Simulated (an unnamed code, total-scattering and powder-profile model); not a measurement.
# Local structure from G(r)

The sample is crystalline Li2AgO2. G(r) = 4πr[ρ(r) − ρ₀] is calculated in real space: each pair gives a Gaussian of variance (Ui + Uj)(1 − δ₂/r² + Qbroad²r²) and weight bi bj/⟨b⟩², damped by exp(−(Qdamp r)²/2) and cut at Qmax. Settings: neutron weights, Uiso Ag 0.0093, O 0.0142, Li 0.0182 Å², Qmax 35 Å⁻¹, Qdamp 0.006 Å⁻¹, Qbroad 0.02 Å⁻¹, δ₂ 2.5 Å², r up to 8.0 Å.

r (Å), G (Å⁻²) and a bar:
```
     0.90      -1.09 ##############
     1.05      -1.28 ##############
     1.20      -1.46 #############
     1.35      -1.64 #############
     1.50      -1.83 #############
     1.65      -2.10 ############
     1.80      -4.42 ########
     1.95      -9.06 
     2.10       2.73 #####################
     2.25       6.64 ############################
     2.40      -1.66 #############
     2.55      -3.93 #########
     2.70      -3.83 #########
     2.85      -0.52 ###############
     3.00       5.72 ##########################
     3.15       7.84 ##############################
     3.30       4.93 #########################
     3.45       3.35 ######################
     3.60      -1.59 #############
     3.75      -5.94 ######
     3.90      -7.52 ###
     4.05      -5.36 #######
     4.20       2.19 ####################
     4.35       6.29 ###########################
     4.50       3.29 ######################
     4.65       1.20 ##################
     4.80       0.64 #################
     4.95      -1.81 #############
     5.10      -2.48 ############
     5.25      -1.42 ##############
     5.40      -1.73 #############
     5.55      -3.25 ##########
     5.70      -5.23 #######
     5.85      -3.91 #########
     6.00       0.77 #################
     6.15       4.92 #########################
     6.30       6.34 ###########################
     6.45       1.99 ####################
     6.60      -1.77 #############
     6.75       0.17 ################
     6.90       3.05 #####################
     7.05       3.53 ######################
     7.20       2.88 #####################
     7.35       2.07 ####################
     7.50       0.14 ################
     7.65      -3.59 ##########
     7.80      -5.99 #####
     7.95      -0.79 ###############
```

Q: Which pairs make the first peaks, at what distances and how many?

| maximum (Å) | G (Å⁻²) | heaviest pairs near it |
| --- | --- | --- |
| 2.19 | 8.5 | Ag–O 2.172 Å, 4 per Ag on average; O–Li 1.937 to 2.003 Å, 4 per O on average (negative weight) |
| 3.12 | 8.0 | O–O 3.114 to 3.174 Å, 4 per O on average; Ag–O 3.177 Å, 2 per Ag on average |

Weights bi bj/⟨b⟩² an atom pair: Ag–Ag 4.65, Ag–O 4.56, Ag–Li -1.49, O–O 4.47, O–Li -1.46, Li–Li 0.48.

Pairs of Li with the other elements have negative weight and lower G where they fall. Further pairs under 3.3 Å, not among the heaviest above: Li–Li 2.380 Å, 1 per Li; Li–Li 2.501 Å, 2 per Li; Ag–Li 2.587 Å, 2 per Ag; Ag–Li 2.918 Å, 4 per Ag; Ag–Ag 2.966 Å, 2 per Ag; O–O 2.966 Å, 2 per O.

Some elements scatter nearly alike (Ag and O), so their split among the neighbours comes from the model, not from G(r).

Below the shortest distance G follows −4πρ₀r with ρ₀ = 0.0968 Å⁻³, a slope of -1.216 Å⁻³. The cut at Qmax adds ripples of period 2π/Qmax = 0.18 Å.

The structure:

Space group C2/m (no. 12), a = 6.2884 Å, b = 2.9661 Å, c = 5.6668 Å, β = 102.19°.

| site | atom | x | y | z |
| --- | --- | --- | --- | --- |
| 2b | Ag | 0 | 1/2 | 0 |
| 4i | O | 0.8884 | 0 | 0.7213 |
| 4i | Li | 0.8285 | 0 | 0.3624 |

The structure is made up (other elements in a known structure type) and was relaxed with DFT (PBEsol) in that symmetry; it need not be stable.

Run time: 20 s on 4 threads of Arm Neoverse V2, shared host (unnamed code, cell relaxation, PBEsol, Li2AgO2, 5 atoms, k-mesh 10×10×5, cutoff 420 eV).

[Logs are printed without paths, hosts, clocks, repeated set-up lines and the standing remarks that a program may print on its own settings, such as how far it seeks lower states.]

[A formula made up here can match a known compound.]
